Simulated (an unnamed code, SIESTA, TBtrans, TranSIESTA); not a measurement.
# Transport through Ca(111) with the stacking steps - + -, part 2 of 4

Aim: how much does the transmission of Ca(111) with the stacking steps - + - hang on the level of theory, and what does each level cost? The current runs along the third cell vector; the first and last atoms are layers of the leads.

SIESTA 5.4.2, TranSIESTA 5.4.2, TBtrans 5.4.2 and the unnamed code; PBE, numerical atomic orbitals (DZP), PseudoDojo norm-conserving files converted to PSML; other levels are named step by step (the session's first sound run).

So far. Step 2 (One principal layer of the lead): SIESTA lists orbital radii in bohr. The longest on the lead's atoms, 8.41 bohr, is 4.45 Å, so two such orbitals overlap up to 8.90 Å; the nearest atoms of layers two apart are 12.95 Å apart. The projectors of the pseudopotentials let the Hamiltonian reach a little farther than the overlap. Step 3 (Self-consistent junction, 0 V, case PBE, DZP): The open region is not held to a fixed charge; it ends 0.0015 electron over neutrality, which is small.

## (4) Transmission at zero bias, case PBE, DZP

This step: PBE, numerical atomic orbitals (DZP), PseudoDojo norm-conserving files converted to PSML; open system by non-equilibrium Green functions (TBtrans 5.4.2).

With the Hamiltonian fixed, the transmission follows on an energy grid along the real axis; no further self-consistency is needed.

TBT.fdf

```
TS.Voltage 0 eV
%block TBT.k
  14 0 0 0.0
  0 14 0 0.0
  0 0 1 0.0
%endblock TBT.k
%block TBT.Contour.line
  from -1.02 eV to 1.02 eV
  delta 0.04 eV
  method mid-rule
%endblock TBT.Contour.line
TBT.T.Bulk true
TBT.DOS.Gf true
TBT.T.Eig 0
TBT.Elecs.Eta 0.0001 eV
%include DEV.fdf
```

Command:

```console
> OMP_NUM_THREADS=1 mpirun -n 4 tbtrans TBT.fdf > dzp.tbt0.out
```

Numbers of over 12 decimals in the logs are rounded to 6 here.

Output:

```text
[set-up: chosen lines alone; mixer, timer, moment and ruler lines and repeats of a warning are left out throughout]
                           *  WELCOME TO TBtrans  *
reinit: Reading from file TBT.fdf
reinit: System Label: DEV
tbt: Number of transport k-points = 100
tbt: Electronic temperature (reference)             =  300.0000 K
tbt: No applied bias
tbt:           >> Electrodes <<
tbt: >> Left
tbt:   Chemical shift                               =    0.000000 eV
tbt:   Electronic temperature                       =  300.000000 K
tbt:   Electrode self-energy imaginary Eta          =  0.1000E-03 eV
tbt: >> Right
tbt:   Chemical shift                               =    0.000000 eV
tbt:   Electronic temperature                       =  300.000000 K
tbt:   Electrode self-energy imaginary Eta          =  0.1000E-03 eV
ts:              >> TBtrans contour <<
 Left principal cell is perfect!
 Right principal cell is perfect!
Region (10): [A]-device
  [ 4 -- 13 ]
  [ 1 -- 3 ]
  [ 4 -- 5 ]
  [ 14 -- 16 ]
  [ 12 -- 13 ]
Region (6): [TRI] device region
tbt: Estimated file size of DEV.TBT.nc: 2.867 MB
[...]
Currents (ensure entire Fermi function window):
Left -> Right, V [V] / I [A]:  0.00000     V /  0.00000     A
Left -> Right, V [V] / P [W]:  0.00000     V /  0.00000     W
```

Numbers from this step:

```yaml
transmission_at_the_fermi_level: 1.063
open_channels_of_the_lead: 1.198
conductance: 1.068 G₀
conductance_per_area: 6.27e14 S/m²
```

One spin. Transmission against energy, zero at the Fermi level:

energy (eV), transmission and a bar from the least value:
```
   -1.000       0.99 #############
   -0.960       0.99 #############
   -0.880       1.01 ###############
   -0.840       1.06 ##################
   -0.800       0.95 ##########
   -0.720       1.03 ################
   -0.680       1.06 ##################
   -0.640       1.06 ##################
   -0.600       1.11 ######################
   -0.560       1.06 ##################
   -0.520       1.06 ##################
   -0.440       1.08 ####################
   -0.400       1.08 ####################
   -0.360       1.09 #####################
   -0.280       1.03 ################
   -0.240       1.02 ###############
   -0.200       1.03 ################
   -0.120       1.03 ################
   -0.080       1.03 ################
   -0.040       1.06 ##################
    0.000       1.06 ##################
    0.040       1.12 ######################
    0.080       1.04 ################
    0.120       1.00 ##############
    0.200       0.95 ##########
    0.240       0.96 ##########
    0.280       0.95 ##########
    0.360       0.91 #######
    0.400       0.87 ####
    0.440       0.90 ######
    0.520       0.82 
    0.560       0.91 #######
    0.640       1.00 ##############
    0.680       1.03 ################
    0.720       1.14 ########################
    0.800       1.15 #########################
    0.840       1.15 #########################
    0.880       1.19 ############################
    0.960       1.21 ##############################
    1.000       1.21 ##############################
```

At the mean Fermi level; k in fractions of b1, b2. Transmission by k, the first 40 of 100 rows:

| k1 | k2 | weight | t |
| --- | --- | --- | --- |
| -0.4286 | -1.24e-17 | 0.0102 | 1.659 |
| -0.3571 | 9.60e-18 | 0.0102 | 0.9984 |
| -0.2857 | -7.14e-18 | 0.0102 | 9.16e-8 |
| -0.2143 | -6.22e-18 | 0.0102 | 0.9997 |
| -0.1429 | -3.57e-18 | 0.0102 | 0.9999 |
| -0.07143 | -1.79e-18 | 0.0102 | 0.9999 |
| 0 | 0 | 0.005102 | 0.9999 |
| 0.5 | 2.05e-17 | 0.005102 | 1.661 |
| -0.4286 | 0.07143 | 0.0102 | 1.69 |
| -0.3571 | 0.07143 | 0.0102 | 0.9413 |
| -0.2857 | 0.07143 | 0.0102 | 0.9991 |
| -0.2143 | 0.07143 | 0.0102 | 5.87e-6 |
| -0.1429 | 0.07143 | 0.0102 | 0.9998 |
| -0.07143 | 0.07143 | 0.0102 | 0.9999 |
| 0 | 0.07143 | 0.0102 | 0.9999 |
| 0.07143 | 0.07143 | 0.0102 | 0.9999 |
| 0.1429 | 0.07143 | 0.0102 | 0.9999 |
| 0.2143 | 0.07143 | 0.0102 | 0.9998 |
| 0.2857 | 0.07143 | 0.0102 | 5.86e-6 |
| 0.3571 | 0.07143 | 0.0102 | 0.9991 |
| 0.4286 | 0.07143 | 0.0102 | 0.9414 |
| 0.5 | 0.07143 | 0.0102 | 1.69 |
| -0.4286 | 0.1429 | 0.0102 | 1.698 |
| -0.3571 | 0.1429 | 0.0102 | 1.49 |
| -0.2857 | 0.1429 | 0.0102 | 0.9929 |
| -0.2143 | 0.1429 | 0.0102 | 0.9954 |
| -0.1429 | 0.1429 | 0.0102 | 0.9951 |
| -0.07143 | 0.1429 | 0.0102 | 0.9998 |
| 0 | 0.1429 | 0.0102 | 0.9999 |
| 0.07143 | 0.1429 | 0.0102 | 0.9999 |
| 0.1429 | 0.1429 | 0.0102 | 0.9999 |
| 0.2143 | 0.1429 | 0.0102 | 0.9998 |
| 0.2857 | 0.1429 | 0.0102 | 0.9951 |
| 0.3571 | 0.1429 | 0.0102 | 0.9954 |
| 0.4286 | 0.1429 | 0.0102 | 0.9929 |
| 0.5 | 0.1429 | 0.0102 | 1.49 |
| -0.4286 | 0.2143 | 0.0102 | 1.545 |
| -0.3571 | 0.2143 | 0.0102 | 1.545 |
| -0.2857 | 0.2143 | 0.0102 | 0.9978 |
| -0.2143 | 0.2143 | 0.0102 | 0.9908 |

Mulliken DOS an atom, one spin over height of the atomic layer and energy from the Fermi level.

Ten even steps from '0' (0.240 states/eV) to '9' (0.492 states/eV), each cell a mean:
```
7444444447
7431134679
5221122335
8432234667
6322223557
3111111123
3221122114
4465564322
5454454445
3122222223
4222222334
3111111223
3211112334
3233332222
2211112223
4554555433
2221122222
3221122333
1000000001
1000000111
0000000011
0000000000
```
Columns: height of the atomic layer (Å) from 11.2 to 39.8; rows upwards: energy from the Fermi level (eV) from -1 to 1.

One spin. The open channels of the lead by energy, zero at the Fermi level:

| energy (eV) | open channels of the lead |
| --- | --- |
| -1.000 | 0.994 |
| -0.920 | 0.984 |
| -0.880 | 1.01 |
| -0.800 | 0.955 |
| -0.720 | 1.05 |
| -0.640 | 1.08 |
| -0.600 | 1.14 |
| -0.520 | 1.08 |
| -0.440 | 1.11 |
| -0.360 | 1.14 |
| -0.320 | 1.08 |
| -0.240 | 1.11 |
| -0.160 | 1.17 |
| -0.120 | 1.14 |
| -0.040 | 1.20 |
| 0.000 | 1.20 |
| 0.040 | 1.26 |
| 0.120 | 1.20 |
| 0.160 | 1.12 |
| 0.240 | 1.12 |
| 0.320 | 1.06 |
| 0.360 | 1.06 |
| 0.440 | 1.15 |
| 0.520 | 0.984 |
| 0.600 | 1.11 |
| 0.640 | 1.17 |
| 0.720 | 1.35 |
| 0.800 | 1.29 |
| 0.880 | 1.35 |
| 0.920 | 1.41 |
| 1.000 | 1.29 |

One spin; device region. The density of states, device by energy, zero at the Fermi level; read off at these points:

| energy (eV) | density of states, device (states/eV) |
| --- | --- |
| -1.000 | 2.48 |
| -0.920 | 2.37 |
| -0.880 | 2.37 |
| -0.800 | 2.35 |
| -0.720 | 2.56 |
| -0.640 | 2.53 |
| -0.600 | 3.50 |
| -0.520 | 2.89 |
| -0.440 | 4.09 |
| -0.360 | 3.09 |
| -0.320 | 2.77 |
| -0.240 | 3.41 |
| -0.160 | 3.14 |
| -0.120 | 2.98 |
| -0.040 | 3.00 |
| 0.000 | 2.98 |
| 0.040 | 3.37 |
| 0.120 | 3.15 |
| 0.160 | 2.88 |
| 0.240 | 3.32 |
| 0.280 | 5.37 |
| 0.320 | 3.28 |
| 0.360 | 2.65 |
| 0.440 | 3.22 |
| 0.520 | 2.53 |
| 0.600 | 3.56 |
| 0.640 | 3.47 |
| 0.720 | 3.77 |
| 0.800 | 3.12 |
| 0.880 | 4.08 |
| 0.920 | 3.67 |
| 0.960 | 4.19 |
| 1.000 | 3.21 |

The conductance is 1.07 G0. By hand: With G0 = 2e²/h = 77.48 µS, G = 1.07 × 77.48 µS = 82.7 µS, a resistance of 12.1 kΩ a cell. Per area that is a resistance of 0.00159 Ω µm², or 0.183 fΩ m² once the contact resistance of the lead's 1.206 channels (thermal mean) is taken off.

## (5) The same cell by plane waves

This step: PBE, plane waves with PAW; transmission by layers (unnamed code).

Plane waves have no basis tied to the atoms, so this run checks the orbital bases from outside. It uses PAW potentials and a periodic cell whose end atoms stand for the leads. Level: PBE, plane waves with PAW; transmission by layers.

input.yaml

```yaml
crystal:
  lattice:
    - [3.9032294321, 0.0, 0.0]
    - [1.9516147161, 3.380295845, 0.0]
    - [0.0, 0.0, 50.9915757748]
  atoms:
    - { symbol: Ca, position: [0.0, 0.0, 0.03125] }
    - { symbol: Ca, position: [0.333333333, 0.333333333, 0.09375] }
    - { symbol: Ca, position: [0.666666667, 0.666666667, 0.15625] }
    - { symbol: Ca, position: [0.0, 0.0, 0.21875] }
    - { symbol: Ca, position: [0.333333333, 0.333333333, 0.28125] }
    - { symbol: Ca, position: [0.666666667, 0.666666667, 0.34375] }
    - { symbol: Ca, position: [0.333333333, 0.333333333, 0.40625] }
    - { symbol: Ca, position: [0.666666667, 0.666666667, 0.46875] }
    - { symbol: Ca, position: [0.333333333, 0.333333333, 0.53125] }
    - { symbol: Ca, position: [0.666666667, 0.666666667, 0.59375] }
    - { symbol: Ca, position: [0.0, 0.0, 0.65625] }
    - { symbol: Ca, position: [0.333333333, 0.333333333, 0.71875] }
    - { symbol: Ca, position: [0.666666667, 0.666666667, 0.78125] }
    - { symbol: Ca, position: [0.0, 0.0, 0.84375] }
    - { symbol: Ca, position: [0.333333333, 0.333333333, 0.90625] }
    - { symbol: Ca, position: [0.666666667, 0.666666667, 0.96875] }
kpoints:
  mp_grid: { grid: [8, 8, 1] }
hamiltonian:
  xc: pbe
scf:
  occupations: { method: fermi_dirac, width: 0.05 }
output:
  transmission: { leads: [[0, 3]], e_range: [-1.0, 1.0], de: 0.04, kmesh: [14, 14] }
  write_potential: true
  write_density: true
  volumetric_format: npy
```

Command:

```console
> dft run input.yaml --threads 4 --pin off --max-ram 7168MiB --backend cpu --events-out ev --progress --plain --runs-dir out
```

Output:

```text
Engine: dft, aarch64-unknown-linux-gnu
Pseudopotentials: kind: paw
Pseudopotential: Ca, paw, valence charge 10, recommended cutoff 420 eV (normal), Ca.paw
Functional definition: PBE
  parameter kappa = 0.804
  parameter beta = 0.066725
  exchange = pbe_x(kappa = kappa, mu = beta*pi^2/3)
  correlation = pbe_c(beta = beta)
Crystal: 16 atoms, lattice volume = 672.786 Å³
Basis set: ecut = 420 eV, 13323 PW (Γ)
Bands: 96, of which v1, the nominal top of the filled ones, is band 80 counted from 1 (79 counted from 0)
Symmetry: 12 space group operations
Space group: P-3m1 (ITA 164), of the structure as read, at distance tolerance 8.8e-5 Å
k-points: 10 of 64
Non-local potential: Ca, projectors of the file, l = 0: 3, l = 1: 2, l = 2: 2
PAW form: soft (Blöchl's): semilocal exchange-correlation on the pseudo side does not see the compensation charge
PAW one-centre angular grid: Ca, 110 points (default); XC on 64 Gauss nodes
Initial density: superposition of atomic densities (neutral atoms: chi_scale 0, normalization atom), corrected by the library's trained network
Initial wavefunctions: pseudopotential atomic-orbital guess
Functional: x = pbe(κ = 0.804, μ = 0.219515), c = pbe(β = 0.066725)
SCF iter   1: F=—  HF=-29069.837697 eV  |F-HF|=—  |Δ(HF+E_count)|=         —  Δρ=1.20e-3  dr2=1.20e0  ethr=1.77e-3  ⟨swp⟩=15.1  Hψ=5203  notcnv=0  defer=1
preconditioner: auto → Kerker (q_TF=auto, 2.147 Å⁻¹)  [metal: Δε(μ)=0.015 eV  Ē_g=2.041 eV  σ=0.050 eV  W_gap=0.08  n_scr=136 (ndim 8)  ℏωp=8.1 eV  f_vac=0.000  D(μ)=18.06/eV (n_scr^D=148)]
SCF iter   2: F=—  HF=-29069.851114 eV  |F-HF|=—  |Δ(HF+E_count)|=   1.34e-2  Δρ=6.88e-4  dr2=2.10e-1  ethr=7.48e-4  ⟨swp⟩=1.1  Hψ=1112  notcnv=0  defer=3
SCF iter   3: F=—  HF=-29069.851462 eV  |F-HF|=—  |Δ(HF+E_count)|=   3.48e-4  Δρ=2.43e-4  dr2=8.71e-3  ethr=1.31e-4  ⟨swp⟩=1.0  Hψ=955  notcnv=0  defer=3
SCF iter   4: F=—  HF=-29069.851643 eV  |F-HF|=—  |Δ(HF+E_count)|=   1.81e-4  Δρ=6.31e-5  dr2=5.04e-4  ethr=5.44e-6  ⟨swp⟩=1.8  Hψ=1002  notcnv=0  defer=3
SCF iter   5: F=—  HF=-29069.851678 eV  |F-HF|=—  |Δ(HF+E_count)|=   3.49e-5  Δρ=2.02e-5  dr2=2.07e-4  ethr=3.15e-7  ⟨swp⟩=1.8  Hψ=1079  notcnv=0  defer=3
SCF iter   6: F=—  HF=-29069.851660 eV  |F-HF|=—  |Δ(HF+E_count)|=   1.82e-5  Δρ=5.04e-6  dr2=4.60e-6  ethr=1.30e-7  ⟨swp⟩=1.1  Hψ=956  notcnv=0  defer=3
SCF iter   7: F=—  HF=-29069.851840 eV  |F-HF|=—  |Δ(HF+E_count)|=   1.81e-4  Δρ=1.55e-6  dr2=6.17e-7  ethr=2.87e-9  ⟨swp⟩=2.2  Hψ=1118  notcnv=0  defer=3
SCF iter   8: F=-29069.851840 eV  HF=-29069.851840 eV  |F-HF|=1.65e-8  |Δ(HF+E_count)|=   8.24e-9  Δρ=5.17e-7  dr2=1.90e-8  ethr=6.25e-11  ⟨swp⟩=22.1  Hψ=3099  notcnv=0
SCF 1 converged in 8 iterations: F = -29069.851840 eV  dr2 = 1.90e-8
  greatest PAW one-centre occupation: 0.996 electrons in one spin orbital (limit 2), on the Ca atom at site 7 (counted from 0), in its partial waves of l = 0
transmission: 178 of 1776 steps passed
transmission: 356 of 1776 steps passed
[...]
transmission: 1776 of 1776 steps passed
SCF converged after 8 iterations
Free energy (F): -29069.851840 eV
Harris-Foulkes:  -29069.851840 eV  (|F-HF|=1.65e-8)
Internal energy: -29069.698608 eV  (E = F + TS)
E sigma→0 (E₀):  -29069.775224 eV
Entropy (-TS):   -0.153232 eV (-9.577 meV/atom)
Fermi energy:    4.963937 eV
--- Per-component energies (eV) ---
  E_band       = -2798.835096
  E_kinetic    = 4408.676432
  E_local      = -13560.875493  (includes V_loc(G=0)·N_el)
  E_nonlocal   = 1018.629373
  E_hartree    = 4538.283080
  E_xc         = -2174.438309
  E_vxc        = -2710.312333  (∫ρ·V_xc dr)
  E_paw        = -13731.896066  (= ΣΔE_a)
  E_vpaw       = -1031.517269  (= ΣTr[D̂ρ^β])
  E_aug_tail   = -0.000097  (compensation charges beyond the density's cutoff)
  E_ewald      = -9568.077528
  E_smearing   = -0.153232  (= −TS)
  E_closure    = 0.000000  (closes the sum)
  Σ components = -29069.851840   (vs F -29069.851840, Δ=0.00e0)
--- Band table (eV; the first three rows and the last of 10) ---
  k-point 0: bands = [... 76 lower, 3.0631, 3.6353, 3.6447, 3.9834, 4.8069, 5.1025, 5.1077, 5.5648, ... 12 higher]
  k-point 1: bands = [... 76 lower, 3.2654, 3.8394, 3.8477, 4.2157, 4.8303, 5.1444, 5.1581, 5.5852, ... 12 higher]
  k-point 2: bands = [... 76 lower, 3.8090, 4.3475, 4.3520, 4.8167, 4.9225, 5.2732, 5.3696, 5.6088, ... 12 higher]
  k-point 9: bands = [... 76 lower, 4.8131, 4.9242, 4.9369, 4.9584, 5.0032, 5.0495, 5.1190, 5.1857, ... 12 higher]
--- Transmission ---
  basis      : 121 plane waves across, 74 finite elements along
  points     : 24, standing for a mesh of 14 x 14
  energies   : 51 from -1.000000 to 1.000000 eV about the Fermi level, 0.040000 eV apart; the leads are filled to 0.000000 eV, and channels, transmission and decay are at 0.000000 eV
  crystal 0  : Ca3, at the sites [0, 3], period 9.5609 Å, over 44.62 Å; its Hamiltonian steps by up to 19.4 meV
    offset         : up to 0.0000 Å between an atom of the period and one for which it stands
    channels       : 1.091837e0 a spin
    conductance    : none, the energies end too early or step too widely for 300 K: set another output.transmission.e_range or a lower de, or, where they end at an eighth of basis.ecutwfc, a higher one
  junction   : crystal 0 to crystal 0, -3.19 to 38.24 Å
    transmission   : 7.792961e-1 a spin
    conductance    : none, the energies end too early or step too widely for 300 K: set another output.transmission.e_range or a lower de, or, where they end at an eighth of basis.ecutwfc, a higher one
```

It took 2.1 min on 4 threads; peak memory 1.6 GiB; 7.9 min of CPU time.

The column dr2 measures how far the density is from self-consistency, as an energy; F and HF (Harris–Foulkes) agree once it is small.

This step gave:

* free energy: -29069.8518 eV
* transmission at the Fermi level: 0.7793

One spin. The transmission by energy, zero at the Fermi level:

energy (eV), transmission and a bar from the least value:
```
   -1.000      0.829 ##########################
   -0.920      0.832 ##########################
   -0.800      0.896 ##############################
   -0.720      0.888 #############################
   -0.600      0.841 ###########################
   -0.520      0.826 ##########################
   -0.440      0.712 ###################
   -0.320      0.700 ##################
   -0.240      0.719 ###################
   -0.160      0.664 ################
   -0.040      0.664 ################
    0.000      0.779 #######################
    0.040      0.725 ###################
    0.160      0.441 ##
    0.240      0.580 ##########
    0.320      0.737 ####################
    0.360      0.782 #######################
    0.440      0.636 ##############
    0.480      0.679 #################
    0.520      0.668 ################
    0.600      0.671 ################
    0.720      0.571 ##########
    0.800      0.410 
    0.840      0.491 #####
    0.920      0.448 ##
    1.000      0.527 #######
```

One spin. The open channels of the lead by energy, zero at the Fermi level:

| energy (eV) | open channels of the lead |
| --- | --- |
| -1.000 | 0.832 |
| -0.960 | 0.842 |
| -0.880 | 0.842 |
| -0.840 | 0.903 |
| -0.800 | 0.903 |
| -0.720 | 0.903 |
| -0.680 | 0.903 |
| -0.640 | 0.872 |
| -0.560 | 0.872 |
| -0.520 | 0.872 |
| -0.440 | 0.811 |
| -0.400 | 0.796 |
| -0.360 | 0.796 |
| -0.280 | 0.765 |
| -0.240 | 0.735 |
| -0.200 | 0.735 |
| -0.120 | 0.755 |
| -0.080 | 0.908 |
| -0.040 | 0.969 |
| 0.000 | 1.09 |
| 0.040 | 1 |
| 0.080 | 0.755 |
| 0.120 | 0.786 |
| 0.200 | 0.724 |
| 0.240 | 0.724 |
| 0.280 | 0.847 |
| 0.360 | 0.969 |
| 0.400 | 0.969 |
| 0.440 | 1 |
| 0.520 | 1.15 |
| 0.560 | 1.21 |
| 0.640 | 1.17 |
| 0.680 | 1.29 |
| 0.720 | 0.985 |
| 0.800 | 1.02 |
| 0.840 | 1.20 |
| 0.880 | 1.26 |
| 0.960 | 1.29 |
| 1.000 | 1.31 |

The transmission at the Fermi level is 0.779.

At the Fermi level the transmission is 0.779.

[end of part 2 of 4]

[Logs are printed without paths, hosts, clocks, repeated set-up lines and the standing remarks that a program may print on its own settings, such as how far it seeks lower states.]

[Hosts, paths, dates, database ids (printed as entryN), source tags and the programs' standing remarks are cut or masked in the printed files.]

[The hand estimate by Mott's formula is printed only where it lies within 25 % of the full integral.]
